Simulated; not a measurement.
# The stack of 2H-MoS2 under Ta2CS2 MXene, upper layer turned by 180° under a gate, part 3 of 4

Wanted: Fermi level and gate voltage of the stack of 2H-MoS2 under Ta2CS2 MXene, upper layer turned by 180° as it is charged.

Plane-wave DFT, LDA, built-in PAW.

So far. Step 7 (Gated layer, added electrons -3×10¹³ per cm², start …): Against the uncharged case this takes -1.71 V.

### Step 8. Gated layer, added electrons 10×10¹³ per cm²

The input, input.yaml:

```yaml
crystal:
  lattice:
    - [3.1901735401, 0.0, 0.0]
    - [-1.5950867701, 2.7627713282, 0.0]
    - [0.0, 0.0, 53.8821542769]
  atoms:
    - { symbol: S, position: [0.3333333333, 0.6666666667, 0.3934512323] }
    - { symbol: Mo, position: [0.0, 0.0, 0.4218144272] }
    - { symbol: S, position: [0.3333333333, 0.6666666667, 0.4502133393] }
    - { symbol: S, position: [0.0, 0.0, 0.5022002867] }
    - { symbol: Ta, position: [0.6666666667, 0.3333333333, 0.5324422294] }
    - { symbol: C, position: [0.3333333333, 0.6666666667, 0.5544013061] }
    - { symbol: Ta, position: [0.0, 0.0, 0.5762904112] }
    - { symbol: S, position: [0.6666666667, 0.3333333333, 0.6065487677] }
  periodic: [true, true, false]
  symmetry: { detect: true }
total_charge: -0.088137
kpoints:
  mp_grid: { grid: [54, 54, 1] }
  band_path:
    path: [[0, 0, 0], [0.5, 0, 0], [0.33333333, 0.33333333, 0], [0, 0, 0]]
    npoints: 16
hamiltonian:
  xc: lda
scf:
  occupations: { method: fermi_dirac, width: 0.02585 }
  convergence: { dr2_threshold: 1.0e-10 }
output:
  forces: true
  eigenvalues: true
  dos: { projected: true, e_range: [-3, 3], de: 0.01 }
  write_potential: true
  write_density: true
  volumetric_format: npy
  elf: true
external_charges:
  - { charge: 0, barrier: 10, axis: 3, height: 35.182, sigma: 0.25 }
  - { charge: 0.088137, axis: 3, height: 36.682, sigma: 0.33 }
```

Started as:

```console
dft run input.yaml --threads 8 --pin off --max-ram 12288MiB --backend cpu --events-out ev --progress --plain --runs-dir out
```

Numbers of over 12 decimals in the logs are rounded to 6 here.

Log:

```text
[...]
Crystal: 8 atoms, lattice volume = 474.902 Å³
Basis set: ecut = 420 eV, 9361 PW (Γ)
Bands: 43, of which v1, the nominal top of the filled ones, is band 34 counted from 1 (33 counted from 0)
Symmetry: 6 space group operations
[...]
k-points: 271 of 2916 (time reversal used)
[...]
--- Band table (eV; the first three rows and the last of 271) ---
  k-point 0: bands = [... 30 lower, -3.3239, -3.3239, -3.3071, -2.7454, -2.7454, -2.6293, -0.7849, -0.7849, ... 5 higher]
  k-point 1: bands = [... 30 lower, -3.3776, -3.3682, -3.3111, -2.7819, -2.7065, -2.5687, -0.7879, -0.7765, ... 5 higher]
  k-point 2: bands = [... 30 lower, -3.5189, -3.4743, -3.3220, -2.8367, -2.6166, -2.4620, -0.7973, -0.7504, ... 5 higher]
  k-point 270: bands = [... 30 lower, -5.8444, -5.4924, -3.5097, -1.9064, -1.7923, -1.6657, -1.6589, -0.3425, ... 5 higher]
[key lines of the parts left out:]
SCF converged after 19 iterations
Free energy (F): -27937.310528 eV
Fermi energy:    -2.581312 eV
```

The job ended after 2.8 min (8 threads of Arm Neoverse V2, shared host; peak memory 3.8 GiB; 22 min of CPU time).

Running mean over a fixed 2.7 Å (it still follows the layers) of the planar mean; beyond a gate it holds the 10 eV model barrier. Table of electron's electrostatic potential energy less the Fermi level by z:

z (Å), electron's electrostatic potential energy less the Fermi level (eV) and a bar from the least value:
```
        4        5.4 ########################
        6        5.4 ########################
        8        5.4 ########################
       10        5.4 ########################
       12        5.4 ########################
       14        5.4 ########################
       16        5.4 ########################
       18        5.3 ########################
       20        1.0 ###################
       22      -11.2 ###
       24       -8.0 #######
       26       -1.2 ################
       28      -10.8 ####
       30      -13.5 
       32      -10.1 ####
       34        1.4 ###################
       36        9.2 #############################
       38        9.8 ##############################
       40        9.8 ##############################
       42        9.8 ##############################
       44        9.8 ##############################
       46        9.8 ##############################
       48        9.8 ##############################
       50        9.8 ##############################
```

Against the uncharged case this takes +5.55 V.

### Step 9. Gated layer, added electrons -10×10¹³ per cm²

Changes to input.yaml since step 8:

```diff
@@ -16,3 +16,3 @@
   symmetry: { detect: true }
-total_charge: -0.088137
+total_charge: 0.088137
 kpoints:
@@ -37,2 +37,2 @@
   - { charge: 0, barrier: 10, axis: 3, height: 35.182, sigma: 0.25 }
-  - { charge: 0.088137, axis: 3, height: 36.682, sigma: 0.33 }
+  - { charge: -0.088137, axis: 3, height: 36.682, sigma: 0.33 }
```

Log:

```text
[...]
Crystal: 8 atoms, lattice volume = 474.902 Å³
Basis set: ecut = 420 eV, 9361 PW (Γ)
Bands: 42, of which v1, the nominal top of the filled ones, is band 34 counted from 1 (33 counted from 0)
Symmetry: 6 space group operations
[...]
k-points: 271 of 2916 (time reversal used)
[...]
--- Band table (eV; the first three rows and the last of 271) ---
  k-point 0: bands = [... 30 lower, -8.8876, -8.8876, -8.8389, -8.2272, -8.2272, -8.1920, -6.3488, -6.3488, ... 4 higher]
  k-point 1: bands = [... 30 lower, -8.9361, -8.9273, -8.8405, -8.3084, -8.1928, -8.0926, -6.3542, -6.3404, ... 4 higher]
  k-point 2: bands = [... 30 lower, -9.0641, -9.0256, -8.8492, -8.3886, -8.1105, -7.9702, -6.3720, -6.3315, ... 4 higher]
  k-point 270: bands = [... 30 lower, -11.4852, -11.1247, -9.1416, -7.5377, -7.2833, -7.2315, -7.1666, -5.9752, ... 4 higher]
[key lines of the parts left out:]
SCF converged after 20 iterations
Free energy (F): -27936.361248 eV
Fermi energy:    -8.252491 eV
```

Wall time 3 min (8 threads); peak memory 3.7 GiB; 24 min of CPU time.

Against the uncharged case this takes -5.75 V.

### Step 10. The series together

This step: plane-wave DFT, LDA, built-in PAW; charging by gates.

The potential behind each gate is read from every run and counted from the uncharged case.

Voltage on the gate against the layer's Fermi level, from the uncharged case. Table of gate voltage by added electrons:

| added electrons (10¹³ per cm²) | gate voltage (V) |
| --- | --- |
| -10.00 | -5.75 |
| -3.00 | -1.71 |
| -1.00 | -0.567 |
| 0.00 | 0 |
| 1.00 | 0.566 |
| 3.00 | 1.69 |
| 10.00 | 5.55 |

Charge step over voltage step between neighbouring densities. Total capacitance against added electrons:

| added electrons (10¹³ per cm²) | total capacitance (µF/cm²) |
| --- | --- |
| -6.50 | 2.78 |
| -2.00 | 2.81 |
| -0.50 | 2.82 |
| 0.50 | 2.83 |
| 2.00 | 2.85 |
| 6.50 | 2.90 |

Work function of the face away from the gate. Table of work function of the far face by added electrons:

| added electrons (1e13 /cm²) | work function of the far face (eV) |
| --- | --- |
| -10.00 | 5.40 |
| -3.00 | 5.39 |
| -1.00 | 5.38 |
| 0.00 | 5.38 |
| 1.00 | 5.38 |
| 3.00 | 5.37 |
| 10.00 | 5.36 |

By hand: 10¹³ electrons per cm² are 0.001 e/Å², which by Gauss's law end a field of 0.181 V/Å. At 10×10¹³ holes per cm² the field towards a gate is 1.810 V/Å, which over the 4 Å from the outer atoms would drop 7.24 V; the run needs 5.75 V.

### Step 11. Relaxing the charged layer, added electrons -10×10¹³ per cm²

This step: plane-wave DFT, LDA, built-in PAW.

The charged layer is pulled towards the gate and its bonds change, so the atoms are relaxed with one height held.

input.yaml, the sections that differ from step 9:

```yaml
kpoints:
  mp_grid: { grid: [18, 18, 1] }
scf:
  occupations: { method: fermi_dirac, width: 0.05 }
  convergence: { dr2_threshold: 1.0e-09 }
relax:
  f_tol: 0.003
  max_steps: 50
  constraints: [{ site: 4, fix: z }]
output:
  write_potential: true
  write_density: true
  volumetric_format: npy
# crystal, total_charge, hamiltonian, external_charges: as in step 9
```

Log:

```text
[...]
Crystal: 8 atoms, lattice volume = 474.902 Å³
Basis set: ecut = 420 eV, 9361 PW (Γ)
Bands: 42, of which v1, the nominal top of the filled ones, is band 34 counted from 1 (33 counted from 0)
Symmetry: 6 space group operations
[...]
k-points: 37 of 324 (time reversal used)
[...]
SCF iter   1: F=—  HF=-27940.935466 eV  |F-HF|=—  |Δ(HF+E_count)|=         —  Δρ=5.03e-2  dr2=5.27e1  ethr=3.10e-3  ⟨swp⟩=15.2  Hψ=12856  notcnv=0  defer=13
[...]
SCF iter  18: F=-27936.363852 eV  HF=-27936.363852 eV  |F-HF|=6.55e-11  |Δ(HF+E_count)|=  2.55e-11  Δρ=1.77e-7  dr2=1.51e-10  ethr=1.47e-12  ⟨swp⟩=13.4  Hψ=17171  notcnv=0
SCF 1 converged in 18 iterations: F = -27936.363852 eV  dr2 = 1.51e-10
[...]
relax step   1: F+E_penalty+E_count = -27936.36385160 eV  Δ(F+E_penalty+E_count) = +0.000e0 eV  max|allowed force component| = 1.258e-1 eV/Å  Δτ_max = 0.0000 Å  (18 SCF iters, accepted)
[...]
SCF iter  11: F=-27936.363714 eV  HF=-27936.363714 eV  |F-HF|=1.46e-10  |Δ(HF+E_count)|=  3.38e-10  Δρ=1.16e-7  dr2=2.16e-10  ethr=1.47e-12  ⟨swp⟩=15.3  Hψ=15998  notcnv=0
SCF 2 converged in 11 iterations: F = -27936.363714 eV  dr2 = 2.16e-10
relax step   2: F+E_penalty+E_count = -27936.36371403 eV  Δ(F+E_penalty+E_count) = +1.376e-4 eV  max|allowed force component| = 1.001e-1 eV/Å  Δτ_max = 0.0177 Å  (11 SCF iters, rejected (line search))
SCF iter   1: F=—  HF=-27936.364923 eV  |F-HF|=—  |Δ(HF+E_count)|=         —  Δρ=3.78e-4  dr2=1.47e-3  ethr=2.12e-5  ⟨swp⟩=3.0  Hψ=3404  notcnv=0  defer=68
[...]
SCF iter  10: F=-27936.364317 eV  HF=-27936.364317 eV  |F-HF|=3.64e-12  |Δ(HF+E_count)|=  1.42e-10  Δρ=1.60e-7  dr2=1.40e-10  ethr=1.47e-12  ⟨swp⟩=15.4  Hψ=16041  notcnv=0
SCF 3 converged in 10 iterations: F = -27936.364317 eV  dr2 = 1.40e-10
relax step   3: F+E_penalty+E_count = -27936.36431705 eV  Δ(F+E_penalty+E_count) = -4.654e-4 eV  max|allowed force component| = 8.365e-3 eV/Å  Δτ_max = 0.0083 Å  (10 SCF iters, accepted)
[...]
relax step   4: F+E_penalty+E_count = -27936.36432005 eV  Δ(F+E_penalty+E_count) = -3.002e-6 eV  max|allowed force component| = 4.697e-3 eV/Å  Δτ_max = 0.0014 Å  (7 SCF iters, accepted)
SCF iter   1: F=—  HF=-27936.364648 eV  |F-HF|=—  |Δ(HF+E_count)|=         —  Δρ=2.04e-5  dr2=2.38e-6  ethr=2.68e-8  ⟨swp⟩=3.2  Hψ=3628  notcnv=0  defer=68
[...]
SCF iter   7: F=-27936.364322 eV  HF=-27936.364322 eV  |F-HF|=2.84e-10  |Δ(HF+E_count)|=  6.26e-10  Δρ=2.39e-7  dr2=2.61e-10  ethr=1.47e-12  ⟨swp⟩=13.6  Hψ=17022  notcnv=0
SCF 5 converged in 7 iterations: F = -27936.364322 eV  dr2 = 2.61e-10
relax step   5: F+E_penalty+E_count = -27936.36432157 eV  Δ(F+E_penalty+E_count) = -1.524e-6 eV  max|allowed force component| = 2.705e-4 eV/Å  Δτ_max = 0.0004 Å  (7 SCF iters, accepted)
[...]
the band table was solved once a step of the walk had ended and its energy, with any forces and stress, was formed, with the checks that follow a solve (12515 applications of the Hamiltonian). They found nothing against the state; the energy, forces and stress were not computed again (output.eigenvalues in the input reference)
[...]
SCF converged after 7 iterations
Free energy (F): -27936.364322 eV
[...]
Internal energy: -27936.355541 eV  (E = F + TS)
E sigma→0 (E₀):  -27936.359931 eV
Entropy (-TS):   -0.008781 eV (-1.098 meV/atom)
Fermi energy:    -8.269455 eV
[...]
--- Forces (eV/Å), atoms and charges each counted from 1 ---
  atom   1  S      0.00000000    -0.00000000    -0.00003744
  atom   2  Mo    -0.00000000    -0.00000000    -0.00008396
  atom   3  S      0.00000000    -0.00000000     0.00000095
  atom   4  S      0.00000000     0.00000000    -0.00027055
  atom   5  Ta     0.00000000     0.00000000     0.02318432
  atom   6  C      0.00000000    -0.00000000    -0.00021864
  atom   7  Ta     0.00000000    -0.00000000     0.00022201
  atom   8  S      0.00000000    -0.00000000    -0.00015644
  external charge   1     0.00000000     0.00000000     0.06037414
  external charge   2     0.00000000     0.00000000    -0.07974568
  max |Σ_I F_I| component, the external charges' with the atoms': 3.27e-3 eV/Å
--- Band table (eV; the first three rows and the last of 37) ---
  k-point 0: bands = [... 30 lower, -8.8568, -8.8568, -8.8356, -8.2167, -8.2167, -8.1893, -6.3508, -6.3508, ... 4 higher]
  k-point 1: bands = [... 30 lower, -9.2204, -9.1255, -8.8620, -8.4545, -7.9962, -7.8420, -6.3991, -6.3472, ... 4 higher]
  k-point 2: bands = [... 30 lower, -9.6388, -9.5014, -8.9953, -8.7471, -7.7456, -7.5503, -6.4956, -6.3897, ... 4 higher]
  k-point 36: bands = [... 30 lower, -11.4782, -11.1204, -9.1375, -7.5335, -7.2629, -7.2008, -7.1364, -5.9709, ... 4 higher]
--- Relaxed structure (5 steps of the walk, 4 accepted, 0 SCFs on fresh bases) ---
  F+E_penalty+E_count = -27936.36432157 eV   max|allowed force component| = 2.705e-4 eV/Å
  cell:  # Å, volume = 474.9022 Å³
    - [3.190174, 2.886754487130379e-11, 0.0]
    - [-1.595087, 2.762771, 0.0]
    - [0.0, 0.0, 53.8821542769]
  atoms:
    - { symbol: S, position: [0.333333, 0.666667, 0.393355] }
    - { symbol: Mo, position: [-1.850371707681669e-17, -3.238150488543896e-17, 0.421719] }
    - { symbol: S, position: [0.333333, 0.666667, 0.450120] }
    - { symbol: S, position: [-1.8503717076816665e-17, -3.2381504885438916e-17, 0.502197] }
    - { symbol: Ta, position: [0.666667, 0.333333, 0.532442] }
    - { symbol: C, position: [0.333333, 0.666667, 0.554464] }
[...]
- { symbol: S, position: [0.666667, 0.333333, 0.606666] }
```

Elapsed: 59 s, on 8 threads; peak memory 1.4 GiB; 7.7 min of CPU time.

Relaxation path:

| step | energy less that of the first step (eV) | largest force component (eV/Å) |
| --- | --- | --- |
| 1 | 0.0000 | 0.1258 |
| 2 | 0.0001 | 0.1001 |
| 3 | -0.0005 | 0.0084 |
| 4 | -0.0005 | 0.0047 |
| 5 | -0.0005 | 0.0003 |

Relaxation step 2 was tried and not accepted.

Forces are held to the 6 operations that the run works with; a distortion that breaks them can't arise in this run.

Final coordinates:

```xyz
8
Lattice="3.1902 0.0000 0.0000 -1.5951 2.7628 0.0000 0.0000 0.0000 53.8822" Properties=species:S:1:pos:R:3
S     0.0000    1.8418   21.1948
Mo    0.0000    0.0000   22.7231
S     0.0000    1.8418   24.2534
S     0.0000    0.0000   27.0594
Ta    1.5951    0.9209   28.6891
C     0.0000    1.8418   29.8757
Ta    0.0000    0.0000   31.0601
S     1.5951    0.9209   32.6885
```

Numbers from this step:

| Property | Result |
| --- | --- |
| energy at zero smearing | -27936.3599 eV |
| potential beyond the upper barrier and gate, less the barrier, from the Fermi level | 11.12 eV |

The relaxation took 5 steps and lowered the energy by 4.7e-4 eV; the largest force on the free atoms ends at 2.7e-4 eV/Å.

### Step 12. Relaxing the charged layer, added electrons 10×10¹³ per cm²

Changes to input.yaml since step 11:

```diff
@@ -16,3 +16,3 @@
   symmetry: { detect: true }
-total_charge: 0.088137
+total_charge: -0.088137
 kpoints:
@@ -30,3 +30,3 @@
   - { charge: 0, barrier: 10, axis: 3, height: 35.182, sigma: 0.25 }
-  - { charge: -0.088137, axis: 3, height: 36.682, sigma: 0.33 }
+  - { charge: 0.088137, axis: 3, height: 36.682, sigma: 0.33 }
 output:
```

Log:

```text
[...]
Crystal: 8 atoms, lattice volume = 474.902 Å³
Basis set: ecut = 420 eV, 9361 PW (Γ)
Bands: 43, of which v1, the nominal top of the filled ones, is band 34 counted from 1 (33 counted from 0)
Symmetry: 6 space group operations
[...]
k-points: 37 of 324 (time reversal used)
[...]
SCF iter   1: F=—  HF=-27941.915422 eV  |F-HF|=—  |Δ(HF+E_count)|=         —  Δρ=5.01e-2  dr2=4.93e1  ethr=3.10e-3  ⟨swp⟩=16.0  Hψ=13149  notcnv=0  defer=3
[...]
SCF iter  19: F=-27937.317093 eV  HF=-27937.317093 eV  |F-HF|=1.75e-10  |Δ(HF+E_count)|=  4.58e-10  Δρ=1.49e-7  dr2=7.37e-11  ethr=1.47e-12  ⟨swp⟩=14.3  Hψ=15161  notcnv=0
SCF 1 converged in 19 iterations: F = -27937.317093 eV  dr2 = 7.37e-11
[...]
relax step   1: F+E_penalty+E_count = -27937.31709307 eV  Δ(F+E_penalty+E_count) = +0.000e0 eV  max|allowed force component| = 1.680e-1 eV/Å  Δτ_max = 0.0000 Å  (19 SCF iters, accepted)
[...]
SCF iter  11: F=-27937.316852 eV  HF=-27937.316852 eV  |F-HF|=2.91e-11  |Δ(HF+E_count)|=  3.31e-10  Δρ=1.41e-7  dr2=5.33e-11  ethr=1.47e-12  ⟨swp⟩=14.3  Hψ=15007  notcnv=0
SCF 2 converged in 11 iterations: F = -27937.316852 eV  dr2 = 5.33e-11
relax step   2: F+E_penalty+E_count = -27937.31685168 eV  Δ(F+E_penalty+E_count) = +2.414e-4 eV  max|allowed force component| = 1.504e-1 eV/Å  Δτ_max = 0.0224 Å  (11 SCF iters, rejected (line search))
SCF iter   1: F=—  HF=-27937.318581 eV  |F-HF|=—  |Δ(HF+E_count)|=         —  Δρ=4.49e-4  dr2=2.09e-3  ethr=2.59e-5  ⟨swp⟩=2.7  Hψ=3288  notcnv=0  defer=90
[...]
SCF iter  10: F=-27937.317853 eV  HF=-27937.317853 eV  |F-HF|=1.42e-10  |Δ(HF+E_count)|=  7.57e-10  Δρ=3.41e-7  dr2=7.27e-10  ethr=1.47e-12  ⟨swp⟩=12.9  Hψ=17001  notcnv=0
SCF 3 converged in 10 iterations: F = -27937.317853 eV  dr2 = 7.27e-10
relax step   3: F+E_penalty+E_count = -27937.31785272 eV  Δ(F+E_penalty+E_count) = -7.596e-4 eV  max|allowed force component| = 1.681e-2 eV/Å  Δτ_max = 0.0104 Å  (10 SCF iters, accepted)
[...]
relax step   4: F+E_penalty+E_count = -27937.31786289 eV  Δ(F+E_penalty+E_count) = -1.017e-5 eV  max|allowed force component| = 6.380e-3 eV/Å  Δτ_max = 0.0016 Å  (9 SCF iters, accepted)
SCF iter   1: F=—  HF=-27937.318154 eV  |F-HF|=—  |Δ(HF+E_count)|=         —  Δρ=2.44e-5  dr2=3.03e-6  ethr=5.17e-8  ⟨swp⟩=2.8  Hψ=3295  notcnv=0  defer=90
[...]
SCF iter   6: F=-27937.317865 eV  HF=-27937.317865 eV  |F-HF|=4.73e-11  |Δ(HF+E_count)|=  1.86e-10  Δρ=2.46e-7  dr2=2.13e-10  ethr=1.47e-12  ⟨swp⟩=15.8  Hψ=16675  notcnv=0
SCF 5 converged in 6 iterations: F = -27937.317865 eV  dr2 = 2.13e-10
relax step   5: F+E_penalty+E_count = -27937.31786489 eV  Δ(F+E_penalty+E_count) = -2.000e-6 eV  max|allowed force component| = 5.664e-4 eV/Å  Δτ_max = 0.0005 Å  (6 SCF iters, accepted)
[...]
SCF converged after 6 iterations
Free energy (F): -27937.317865 eV
[...]
Internal energy: -27937.309246 eV  (E = F + TS)
E sigma→0 (E₀):  -27937.313556 eV
Entropy (-TS):   -0.008619 eV (-1.077 meV/atom)
Fermi energy:    -2.569717 eV
[...]
--- Forces (eV/Å), atoms and charges each counted from 1 ---
  atom   1  S      0.00000000    -0.00000000     0.00020701
  atom   2  Mo    -0.00000000    -0.00000000     0.00005921
  atom   3  S      0.00000000    -0.00000000    -0.00017237
  atom   4  S     -0.00000000     0.00000000     0.00026058
  atom   5  Ta     0.00000000     0.00000000    -0.05342022
  atom   6  C      0.00000000     0.00000000    -0.00056643
  atom   7  Ta     0.00000000    -0.00000000     0.00022541
  atom   8  S      0.00000000     0.00000000     0.00017734
  external charge   1     0.00000000     0.00000000     0.13650045
  external charge   2     0.00000000     0.00000000    -0.07971615
  max |Σ_I F_I| component, the external charges' with the atoms': 3.55e-3 eV/Å
--- Band table (eV; the first three rows and the last of 37) ---
  k-point 0: bands = [... 30 lower, -3.3474, -3.3474, -3.2967, -2.7406, -2.7406, -2.6277, -0.7634, -0.7634, ... 5 higher]
  k-point 1: bands = [... 30 lower, -3.7205, -3.6204, -3.3343, -2.9018, -2.5164, -2.3516, -0.7935, -0.7389, ... 5 higher]
  k-point 2: bands = [... 30 lower, -4.1523, -3.9990, -3.4799, -3.1705, -2.2591, -2.0864, -0.8635, -0.8027, ... 5 higher]
  k-point 36: bands = [... 30 lower, -5.8458, -5.4839, -3.5014, -1.8980, -1.8067, -1.6913, -1.6832, -0.3337, ... 5 higher]
--- Relaxed structure (5 steps of the walk, 4 accepted, 0 SCFs on fresh bases) ---
  F+E_penalty+E_count = -27937.31786489 eV   max|allowed force component| = 5.664e-4 eV/Å
  cell:  # Å, volume = 474.9022 Å³
    - [3.190174, 2.886754487130379e-11, 0.0]
    - [-1.595087, 2.762771, 0.0]
    - [0.0, 0.0, 53.8821542769]
  atoms:
    - { symbol: S, position: [0.333333, 0.666667, 0.393278] }
    - { symbol: Mo, position: [-1.850371707681669e-17, -3.238150488543896e-17, 0.421644] }
    - { symbol: S, position: [0.333333, 0.666667, 0.450042] }
[...]
- { symbol: Ta, position: [0.666667, 0.333333, 0.532442] }
    - { symbol: C, position: [0.333333, 0.666667, 0.554313] }
[...]
- { symbol: S, position: [0.666667, 0.333333, 0.606410] }
```

It took 58 s on 8 threads; peak memory 1.4 GiB.

Relaxation path:

| step | energy less that of the first step (eV) | largest force component (eV/Å) |
| --- | --- | --- |
| 1 | 0.0000 | 0.1680 |
| 2 | 0.0002 | 0.1504 |
| 3 | -0.0008 | 0.0168 |
| 4 | -0.0008 | 0.0064 |
| 5 | -0.0008 | 0.0006 |

Relaxation step 2 was tried and not accepted.

The run keeps the 6 symmetry operations that it works with, so distortions that break them were not tested.

The atoms that moved most (Å):

| atom | dx | dy | dz | length |
| --- | --- | --- | --- | --- |
| Ta7 | 0.000 | 0.000 | -0.010 | 0.010 |
| S1 | 0.000 | 0.000 | -0.009 | 0.009 |
| S3 | 0.000 | 0.000 | -0.009 | 0.009 |
| Mo2 | 0.000 | 0.000 | -0.009 | 0.009 |
| S8 | 0.000 | 0.000 | -0.007 | 0.007 |

Final coordinates:

```xyz
8
Lattice="3.1902 0.0000 0.0000 -1.5951 2.7628 0.0000 0.0000 0.0000 53.8822" Properties=species:S:1:pos:R:3
S     0.0000    1.8418   21.1907
Mo    0.0000    0.0000   22.7191
S     0.0000    1.8418   24.2492
S     0.0000    0.0000   27.0583
Ta    1.5951    0.9209   28.6891
C     0.0000    1.8418   29.8676
Ta    0.0000    0.0000   31.0414
S     1.5951    0.9209   32.6747
```

Numbers from this step:

```
energy at zero smearing                                                             : -27937.3136 eV
potential beyond the upper barrier and gate, less the barrier, from the Fermi level : -0.2211 eV
```

The relaxation took 5 steps and lowered the energy by 7.7e-4 eV; the largest force on the free atoms ends at 5.7e-4 eV/Å.

[end of part 3 of 4]

[Logs are printed without paths, hosts, clocks, repeated set-up lines and the standing remarks that a program may print on its own settings, such as how far it seeks lower states.]

[Hosts, paths, dates, database ids (printed as entryN), source tags and the programs' standing remarks are cut or masked in the printed files.]

[Maps of the electrostatic potential energy from the program leave out the sawtooth potential of an applied field or a dipole correction, so their vacuum need not be flat; planar profiles and work functions include it.]
